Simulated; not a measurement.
## TeWS monolayer, Janus under uniaxial strain along a, the zigzag direction, with the width clamped

Aim: how do the optical modes of TeWS monolayer, Janus shift and split under this strain?

Method: DFT PBEsol, scalar-relativistic, plane waves, PAW; PAW set soft_1.

**1. Set-up**

The cell holds 3 atoms: 1 W, 1 S and 1 Te. Cell: a = 3.300 Å, b = 3.300 Å, c = 30.400 Å, α = 90.0°, β = 90.0°, γ = 120.0°. Vacuum lies along c. The height across the vacuum is the one that the program set for its solve, not the one typed.

**2. A rough relaxation first**

A rough relaxation comes first, because large forces or stress need no tight tolerances yet. The program lengthens the typed cell of 20.0 Å along the normal to 30.4 Å, as its cut-off of the electrostatics needs, and moves no atom.

input.yaml

```yaml
crystal:
  lattice:
    - [3.3, 0.0, 0.0]
    - [-1.65, 2.85788, 0.0]
    - [0.0, 0.0, 20.0]
  atoms:
    - { symbol: W, position: [0.333333, 0.666667, 0.5] }
    - { symbol: S, position: [0.666667, 0.333333, 0.58] }
    - { symbol: Te, position: [0.666667, 0.333333, 0.415] }
  periodic: [true, true, false]
kpoints:
  mp_grid: { grid: [9, 9, 1] }
hamiltonian:
  xc: pbesol
  pseudopotentials: { kind: paw, paw: { folder: soft_1 }, xc_functional: pbe }
scf:
  occupations: { method: gaussian, width: 0.1 }
output:
  forces: true
  stress: true
  eigenvalues: true
relax:
  adjacent_minimum: "off"
  f_tol: 0.05
  max_steps: 80
  cell: { stress_2d_tol: 0.02 }
```

The run is started by

```console
$ dft run input.yaml --threads 4 --pin off --max-ram 16384MiB --backend cpu --events-out ev --progress --plain --runs-dir out
```

Numbers of over 12 decimals in the logs are rounded to 6 here.

Output:

```text
[...]
F+E_penalty+E_count = -18045.30418816 eV   max|allowed force component| = 1.951e-2 eV/Å   (the final SCF, on the basis selected at the relaxed cell)
  cell:  # Å, volume = 289.4482 Å³
    - [3.315762, 0, 0]
    - [-1.657881, 2.871534, 0]
    - [0, 0, 30.4]
  atoms:
    - { symbol: W, position: [0.333333, 0.666667, 0.332550] }
    - { symbol: S, position: [0.666667, 0.333333, 0.381180] }
    - { symbol: Te, position: [0.666667, 0.333333, 0.269822] }
[key lines of the parts left out:]
SCF converged after 9 iterations
Free energy (F): -18045.304188 eV
Fermi energy:    -4.394749 eV
P = ½ c Tr σ = -0.0093 N/m
```

It took 15 s on 4 threads of Arm Neoverse V2, shared host; peak memory 0.59 GiB; 56 s of CPU time.

Relaxation path:

```tsv
step	energy less that of the first step (eV)	largest force component (eV/Å)	volume (Å³)
1	0.0000	5.1320	286.70
2	-0.2610	2.3241	289.81
3	-0.4329	0.6495	291.22
4	-0.4470	0.2225	289.15
5	-0.4487	0.0195	289.45
6*	-0.4489	0.0195	289.45
```

Relaxation steps marked * repeat the geometry before them on a plane-wave basis chosen anew for their cell, so energy and pressure can jump there.

The run keeps the 6 symmetry operations that it works with, so distortions that break them were not tested.

```tsv
cell as run	before	after	change
a (Å)	3.300	3.316	+0.5 %
b (Å)	3.300	3.316	+0.5 %
```

The atoms that moved most (Å, along periodic axes as changes of fractional coordinates times the final cell, across vacuum about the mean position):

```tsv
atom	dx	dy	dz	length
W1	0.000	0.000	0.110	0.110
Te3	0.000	0.000	-0.097	0.097
S2	0.000	0.000	-0.012	0.012
```

Final coordinates:

```xyz
3
Lattice="3.3158 0.0000 0.0000 -1.6579 2.8715 0.0000 0.0000 0.0000 30.4000" Properties=species:S:1:pos:R:3
W     0.0000    1.9144   10.1095
S     1.6579    0.9572   11.5879
Te    1.6579    0.9572    8.2026
```

This step gave:

| Quantity | Value |
| --- | --- |
| gap on the k-mesh | 1.400 eV |
| area per atom | 3.174 Å² |

The relaxation ends with a largest force component of 0.020 eV/Å.

**3. Relaxation**

Harmonic phonons are second derivatives at a point where the forces vanish, and they are wanted at zero stress, so atoms and cell are relaxed first.

input.yaml, the sections that differ from step 2:

```yaml
crystal:
  lattice:
    - [3.3157619919, 0.0, 0.0]
    - [-1.657880996, 2.8715341179, 0.0]
    - [0.0, 0.0, 30.4]
  atoms:
    - { symbol: W, position: [0.3333333333, 0.6666666667, 0.3325503201] }
    - { symbol: S, position: [0.6666666667, 0.3333333333, 0.3811803186] }
    - { symbol: Te, position: [0.6666666667, 0.3333333333, 0.2698219929] }
  periodic: [true, true, false]
scf:
  occupations: { method: gaussian, width: 0.02 }
relax:
  adjacent_minimum: "off"
  f_tol: 0.005
  max_steps: 80
  cell: { stress_2d_tol: 0.02 }
# kpoints, hamiltonian, output: as in step 2
```

Output:

```text
[...]
Crystal: 3 atoms, lattice volume = 289.448 Å³
Basis set: ecut = 420 eV, 5777 PW (Γ), exchange–correlation on 48×48×432 points (8 copies of the dense FFT grid, shifted against one another)
Bands: 22, of which v1, the nominal top of the filled ones, is band 18 counted from 1 (17 counted from 0)
Symmetry: 6 space group operations
[...]
k-points: 12 of 81 (time reversal used)
[...]
° read free of the cell's end (the report's vacuum.weakly_bound_levels)
--- Relaxed structure (3 steps of the walk, 2 accepted, 1 SCFs on fresh bases) ---
[...]
cell:  # Å, volume = 289.5676 Å³
    - [3.316446, 2.8873340754881352e-11, 0]
    - [-1.658223, 2.872126, 0]
    - [0, 0, 30.4]
  atoms:
    - { symbol: W, position: [0.333333, 0.666667, 0.332543] }
    - { symbol: S, position: [0.666667, 0.333333, 0.381142] }
    - { symbol: Te, position: [0.666667, 0.333333, 0.269868] }
[key lines of the parts left out:]
SCF converged after 8 iterations
Free energy (F): -18045.304205 eV
Fermi energy:    -4.393223 eV
P = ½ c Tr σ = -0.0021 N/m
```

Run time: 11 s. Hardware: 4 threads; peak memory 0.59 GiB; 39 s of CPU time.

Little changed from the start: no atom moved by 0.005 Å and no cell edge by 0.1 %.

Numbers from this step:

```yaml
gap_on_the_k_mesh: 1.391 eV
area_per_atom: 3.175 Å²
```

**4. Tight relaxation**

Phonons need small forces and stress, so the relaxation is finished with tight tolerances on 9×9×1 k points.

input.yaml

```yaml
crystal:
  lattice:
    - [3.3164456352, 0.0, 0.0]
    - [-1.6582228176, 2.8721261703, 0.0]
    - [0.0, 0.0, 30.4]
  atoms:
    - { symbol: W, position: [0.3333333333, 0.6666666667, 0.3325429555] }
    - { symbol: S, position: [0.6666666667, 0.3333333333, 0.38114203] }
    - { symbol: Te, position: [0.6666666667, 0.3333333333, 0.2698676461] }
  periodic: [true, true, false]
kpoints:
  mp_grid: { grid: [9, 9, 1] }
hamiltonian:
  xc: pbesol
  pseudopotentials: { kind: paw, paw: { folder: soft_1 }, xc_functional: pbe }
scf:
  occupations: { method: fixed }
output:
  forces: true
  stress: true
  eigenvalues: true
  write_density: true
  write_potential: true
  elf: true
  volumetric_format: npy
relax:
  adjacent_minimum: "off"
  f_tol: 0.001
  max_steps: 60
  cell: { stress_2d_tol: 0.002 }
```

Output:

```text
[...]
Crystal: 3 atoms, lattice volume = 289.568 Å³
Basis set: ecut = 420 eV, 5777 PW (Γ), exchange–correlation on 48×48×432 points (8 copies of the dense FFT grid, shifted against one another)
Bands: 22, of which v1, the nominal top of the filled ones, is band 18 counted from 1 (17 counted from 0)
Symmetry: 6 space group operations
[...]
k-points: 12 of 81 (time reversal used)
[...]
° read free of the cell's end (the report's vacuum.weakly_bound_levels)
--- Relaxed structure (2 steps of the walk, 2 accepted, 1 SCFs on fresh bases) ---
[...]
cell:  # Å, volume = 289.5653 Å³
    - [3.316432, 0, 0]
    - [-1.658216, 2.872114, 0]
    - [0, 0, 30.4]
  atoms:
    - { symbol: W, position: [0.333333, 0.666667, 0.332544] }
    - { symbol: S, position: [0.666667, 0.333333, 0.381141] }
    - { symbol: Te, position: [0.666667, 0.333333, 0.269868] }
[key lines of the parts left out:]
SCF converged after 11 iterations
Free energy (F): -18045.304206 eV
Fermi energy:    -5.088192 eV
P = ½ c Tr σ = -0.0003 N/m
```

The job ended after 8.8 s (4 threads; peak memory 0.6 GiB).

Little changed from the start: no atom moved by 0.005 Å and no cell edge by 0.1 %.

This step gave:

```yaml
gap_on_the_k_mesh: 1.390 eV
```

ELF in the ac plane at fractional y = 0.333, with atoms of S and Te within 0.2 Å of it. It is the smooth field of the valence electrons, not physical close to the nuclei.

Ten even steps from '0' (0.00) to '9' (0.84), each cell a mean:
```
00000000000000000
00000000000000000
00000000000000000
00000000000000000
00000000000000000
00000000000000000
00000000000000000
00000000000000000
00000000000000000
00000000000000000
00000000000000000
00000000000000000
00000000000000000
20000124678888764
74112589986556999
43222345666556665
43222344443334454
65324665421111345
52101367888888887
00000001223333211
00000000000000000
00000000000000000
00000000000000000
00000000000000000
```
Columns run along a (3.3 Å), rows up along c (30.4 Å). Atoms in or near the plane, at fractional coordinates: S at (0.67, 0.38), Te at (0.67, 0.27).

Valence density in the ac plane at fractional y = 0.333, with atoms of S and Te within 0.2 Å of it. It is the smooth field of the valence electrons, not physical close to the nuclei.

Values in e/Å³, 24 rows by 14 columns, each cell a mean:
```
 0  0  0  0  0  0  0  0  0  0  0  0  0  0
 0  0  0  0  0  0  0  0  0  0  0  0  0  0
 0  0  0  0  0  0  0  0  0  0  0  0  0  0
 0  0  0  0  0  0  0  0  0  0  0  0  0  0
 0  0  0  0  0  0  0  0  0  0  0  0  0  0
 0  0  0  0  0  0  0  0  0  0  0  0  0  0
 0  0  0  0  0  0  0  0  0  0  0  0  0  0
 0  0  0  0  0  0  0  0  0  0  0  0  0  0
 0  0  0  0  0  0  0  0  0  0  0  0  0  0
 0  0  0  0  0  0  0  0  0  0  0  0  0  0
 0  0  0  0  0  0  0  0  0  0  0  0  0  0
 0  0  0  0  0  0  0  0  0  0  0  0  0  0
 0  0  0  0  0  0  0  0  0  0  0  0  0  0
 0  0  0  0  0  0  0  0  0  0  0  0  0  0
 0  0  0  0  0  0  1  1  1  1  1  1  1  1
 0  0  0  0  0  0  1  1  1  1  1  1  1  0
 0  0  0  0  0  0  0  1  1  1  1  1  0  0
 0  0  0  0  0  1  1  3  8 11 10  5  2  1
 0  0  0  0  0  0  0  0  0  0  0  0  0  0
 0  0  0  0  0  0  0  0  0  0  0  0  0  0
 0  0  0  0  0  0  0  0  0  0  0  0  0  0
 0  0  0  0  0  0  0  0  0  0  0  0  0  0
 0  0  0  0  0  0  0  0  0  0  0  0  0  0
 0  0  0  0  0  0  0  0  0  0  0  0  0  0
```
Columns run along a (3.3 Å), rows up along c (30.4 Å). Atoms in or near the plane, at fractional coordinates: S at (0.67, 0.38), Te at (0.67, 0.27).

Electrostatic potential energy in the ac plane at fractional y = 0.333, with atoms of S and Te within 0.2 Å of it. With pseudopotentials it is smooth inside the atoms' cores, unlike the true potential.

Ten even steps from '_' (-34 eV) to '@' (1 eV), each cell a mean:
```
@@@@@@@@@@@@@@@@@@@@@@@@@@@@@@@@@@
@@@@@@@@@@@@@@@@@@@@@@@@@@@@@@@@@@
@@@@@@@@@@@@@@@@@@@@@@@@@@@@@@@@@@
@@@@@@@@@@@@@@@@@@@@@@@@@@@@@@@@@@
@@@@@@@@@@@@@@@@@@@@@@@@@@@@@@@@@@
@@@@@@@@@@@@@@@@@@@@@@@@@@@@@@@@@@
@@@@@@@@@@@@@@@@@@@@@@@@@@@@@@@@@@
@@@@@@@@@@@@@@@@@@@@@@@@@@@@@@@@@@
@@@@@@@@@@@@@@@@@@@@@@@@@@@@@@@@@@
@@@@@@@@@@@@@@@@@@@@@@@@@@@@@@@@@@
@@@@@@@@@@@@@@@@@@@@@@@@@@@@@@@@@@
@@@@@@@@@@@@@@@@@@@@@@@@@@@@@@@@@@
@@@@@@@@@@@@@@@@@@@@@@@@@@@@@@@@@@
@@@@@@@@@@@@@@@@@@@@@@@@@@@@@@@@@@
%%@@@@@@@@%%%%**::....__....::--##
****++++++**####**++========++**##
##**********##****++++++++++++**##
**##%%%%%%##++..__::**##**++____::
%%@@@@@@@@@@%%%%####********##%%%%
@@@@@@@@@@@@@@@@@@@@@@@@@@@@@@@@@@
@@@@@@@@@@@@@@@@@@@@@@@@@@@@@@@@@@
@@@@@@@@@@@@@@@@@@@@@@@@@@@@@@@@@@
@@@@@@@@@@@@@@@@@@@@@@@@@@@@@@@@@@
@@@@@@@@@@@@@@@@@@@@@@@@@@@@@@@@@@
```
Columns run along a (3.3 Å; values clipped at the 3rd and 97th percentile), rows up along c (30.4 Å). Atoms in or near the plane, at fractional coordinates: S at (0.67, 0.38), Te at (0.67, 0.27).

The largest force component left is 0.55 meV/Å, within the tolerances set.

**5. Modes at rest**

The force constants come from the linear response of the density to a displacement.

The modes at rest are the reference of the series.

input.yaml, the sections that differ from step 4:

```yaml
crystal:
  lattice:
    - [3.3164321266, 0.0, 0.0]
    - [-1.6582160633, 2.8721144715, 0.0]
    - [0.0, 0.0, 30.4]
  atoms:
    - { symbol: W, position: [0.3333333333, 0.6666666667, 0.3325443826] }
    - { symbol: S, position: [0.6666666667, 0.3333333333, 0.381140503] }
    - { symbol: Te, position: [0.6666666667, 0.3333333333, 0.2698677459] }
  periodic: [true, true, false]
output:
  eigenvalues: true
phonons:
  method: dfpt
# kpoints, hamiltonian, scf: as in step 4
# relax: removed
```

Output:

```text
[...]
Crystal: 3 atoms, lattice volume = 289.565 Å³
Basis set: ecut = 420 eV, 5777 PW (Γ), exchange–correlation on 48×48×432 points (8 copies of the dense FFT grid, shifted against one another)
Bands: 22, of which v1, the nominal top of the filled ones, is band 18 counted from 1 (17 counted from 0)
Symmetry: 6 space group operations
k-points: 25 of 81 (irreducible under 2 space group operations, time reversal used)
[...]
SCF iter   1: F=—  HF=-18045.852722 eV  |F-HF|=—  |Δ(HF+E_count)|=         —  Δρ=1.69e-2  dr2=3.59e0  ethr=3.10e-3  ⟨swp⟩=7.4  Hψ=3373  notcnv=0  defer=44
[...]
SCF iter  13: F=-18045.304206 eV  HF=-18045.304206 eV  |F-HF|=1.46e-11  |Δ(HF+E_count)|=  1.13e-10  Δρ=9.72e-8  dr2=4.14e-11  ethr=1.00e-12  ⟨swp⟩=20.6  Hψ=6868  notcnv=0
SCF 1 converged in 13 iterations: F = -18045.304206 eV  dr2 = 4.14e-11
[...]
DFPT response loops at Γ: preconditioner auto → none (the input reference at scf.mixing.eps_inf says where Resta's filter doesn't serve); β = 0.50; Broyden in place of MSR1
SCF converged after 13 iterations
Free energy (F): -18045.304206 eV
[...]
Internal energy: -18045.304206 eV  (E = F + TS)
E sigma→0 (E₀):  -18045.304206 eV
Fermi energy:    -5.088206 eV
[...]
--- Band table (eV; the first three rows and the last of 25) ---
  k-point 0: bands = [... 14 lower, -7.8847, -5.9754, -5.9754, -5.0882, -2.2821 (-2.2821°), -2.2821 (-2.2821°), -1.3611, -1.2205]
  k-point 1: bands = [... 14 lower, -7.7156, -6.3311, -6.1396, -5.1694, -2.5041, -2.1997 (-2.1997°), -2.1889, -1.3857]
  k-point 2: bands = [... 14 lower, -7.8916, -6.9831, -6.2459, -5.6727, -3.3939, -2.5158, -2.1790, -1.1740]
  k-point 24: bands = [... 14 lower, -8.5804, -7.9419, -6.8898, -5.7028, -3.6398, -2.6442, -2.0880, -0.9128]
  ° read free of the cell's end (the report's vacuum.weakly_bound_levels)
--- Phonons (Γ-DFPT): 6 representative perturbations + reference, on 25 of 81 k-points (Σ response iterations 27) ---
  k mesh reduced under 2 symmetry operations, with k and −k counted as one. Each operation leaves every solved perturbation unchanged. A smaller set is not used because it would not reduce the number of displacements times k-points to solve
  ASR residual: 7.685e-5 → 0.000e0 eV/Å²; symmetrization residual: 1.527e-5 eV/Å²
  ASR residual per site (eV/Å²): 3.74e-5 6.68e-5 7.68e-5
  Γ frequencies (cm⁻¹): 0.00 0.00 0.00 153.22 153.22 217.99 319.16 319.16 396.09
  non-analytic LO–TO correction: not included (Born effective charges unavailable; polar crystals: no LO–TO splitting at Γ)
```

Run time: 32 s. Hardware: 4 threads; peak memory 1 GiB; 2 min of CPU time.

Numbers from this step:

```yaml
sum_rule_residual_before_enforcement: 7.68e-5 eV/Å²
point_group: 3m
highest_optical_mode_at_the_zone_centre_no_lo_to_term: 396.1 cm⁻¹
lowest_optical_zone_centre_mode: 153.2 cm⁻¹
```

Without the LO-TO term. Patterns of degenerate modes are one choice out of their space. Modes at Γ, with each element's share of the kinetic energy:

```tsv
mode	frequency (cm⁻¹)	symmetry	W %	S %	Te %
1	0.0	acoustic	54	9	37
2	0.0	acoustic	54	9	37
3	0.0	acoustic	54	9	37
4	153.2	E	27	11	62
5	153.2	E	27	11	62
6	218.0	A1	31	6	63
7	319.2	E	20	80	1
8	319.2	E	20	80	1
9	396.1	A1	16	84	0
```

Displacements in mode 4 (153.2 cm⁻¹), the largest set to 1:
```
W1  -0.12 -0.55  0.00
S2  -0.19 -0.84  0.00
Te3  0.22  1.00  0.00
```

Displacements in mode 8 (319.2 cm⁻¹), the largest set to 1:
```
W1   0.00 -0.21  0.00
S2   0.00  1.00  0.00
Te3  0.00  0.05  0.00
```

Before it was imposed, the acoustic sum rule was missed by 7.7e-5 eV/Å². Small misses are needed for a sound result but don't prove that mesh and cutoff are converged. The lowest optical mode is real, 153 cm⁻¹.

**6. Relaxation of a member: uniaxial strain of +5 % along a, the zigzag direction, with the width clamped**

The cell takes a uniaxial strain of +5 % along a, the zigzag direction, with the width clamped. The cell is held, and the atoms relax in it.

input.yaml, the sections that differ from step 5:

```yaml
crystal:
  lattice:
    - [3.482253733, 0.0, 0.0]
    - [-1.7411268665, 2.8721144715, 0.0]
    - [0.0, 0.0, 30.4]
  atoms:
    - { symbol: W, position: [0.3313662257, 0.6627324514, 0.3325141059] }
    - { symbol: S, position: [0.6678046332, 0.3356092664, 0.38027855] }
    - { symbol: Te, position: [0.6674958077, 0.3349916155, 0.2707599754] }
  periodic: [true, true, false]
scf:
  occupations: { method: gaussian, width: 0.02 }
output:
  forces: true
  stress: true
  eigenvalues: true
relax:
  adjacent_minimum: "off"
  f_tol: 0.001
  max_steps: 60
# kpoints, hamiltonian: as in step 5
# phonons: removed
```

Output:

```text
[...]
--- Relaxed structure (5 steps of the walk, 4 accepted, 0 SCFs on fresh bases) ---
  F+E_penalty+E_count = -18045.22350878 eV   max|allowed force component| = 3.683e-5 eV/Å
  cell:  # Å, volume = 304.0435 Å³
    - [3.482253733, 0.0, 0.0]
    - [-1.7411268665, 2.8721144715, 0.0]
    - [0.0, 0.0, 30.4]
  atoms:
    - { symbol: W, position: [0.330868, 0.661736, 0.332510] }
    - { symbol: S, position: [0.668070, 0.336139, 0.380063] }
    - { symbol: Te, position: [0.667729, 0.335458, 0.270980] }
[key lines of the parts left out:]
SCF converged after 5 iterations
Free energy (F): -18045.223509 eV
Fermi energy:    -4.503643 eV
P = ½ c Tr σ = -3.0918 N/m
```

Elapsed: 20 s, on 4 threads; peak memory 0.66 GiB.

Step by step:

```tsv
step	energy less that of the first step (eV)	largest force component (eV/Å)
1	0.0000	0.1058
2	0.0029	0.3057
3	-0.0008	0.0128
4	-0.0008	0.0040
5	-0.0008	0.0000
```

Relaxation step 2 was tried and not accepted.

Forces are held to the 2 operations that the run works with; a distortion that breaks them can't arise in this run.

The relaxed structure:

```cif
data_structure
_symmetry_space_group_name_H-M 'P 1'
_symmetry_Int_Tables_number 1
_cell_length_a 3.4823
_cell_length_b 3.3587
_cell_length_c 30.4000
_cell_angle_alpha 90.000
_cell_angle_beta 90.000
_cell_angle_gamma 121.225
_cell_volume 304.04
loop_
_atom_site_label
_atom_site_type_symbol
_atom_site_fract_x
_atom_site_fract_y
_atom_site_fract_z
_atom_site_occupancy
W1 W 0.33087 0.66174 0.33251 1
S2 S 0.66807 0.33614 0.38006 1
Te3 Te 0.66773 0.33546 0.27098 1
```

Numbers from this step:

```yaml
gap_on_the_k_mesh: 0.8615 eV
area_per_atom: 3.334 Å²
```

The largest force component left is 0.038 meV/Å.

[end of part 1 of 2]

[Logs are printed without paths, hosts, clocks, repeated set-up lines and the standing remarks that a program may print on its own settings, such as how far it seeks lower states.]

[Hosts, paths, dates, database ids (printed as entryN), source tags and the programs' standing remarks are cut or masked in the printed files.]
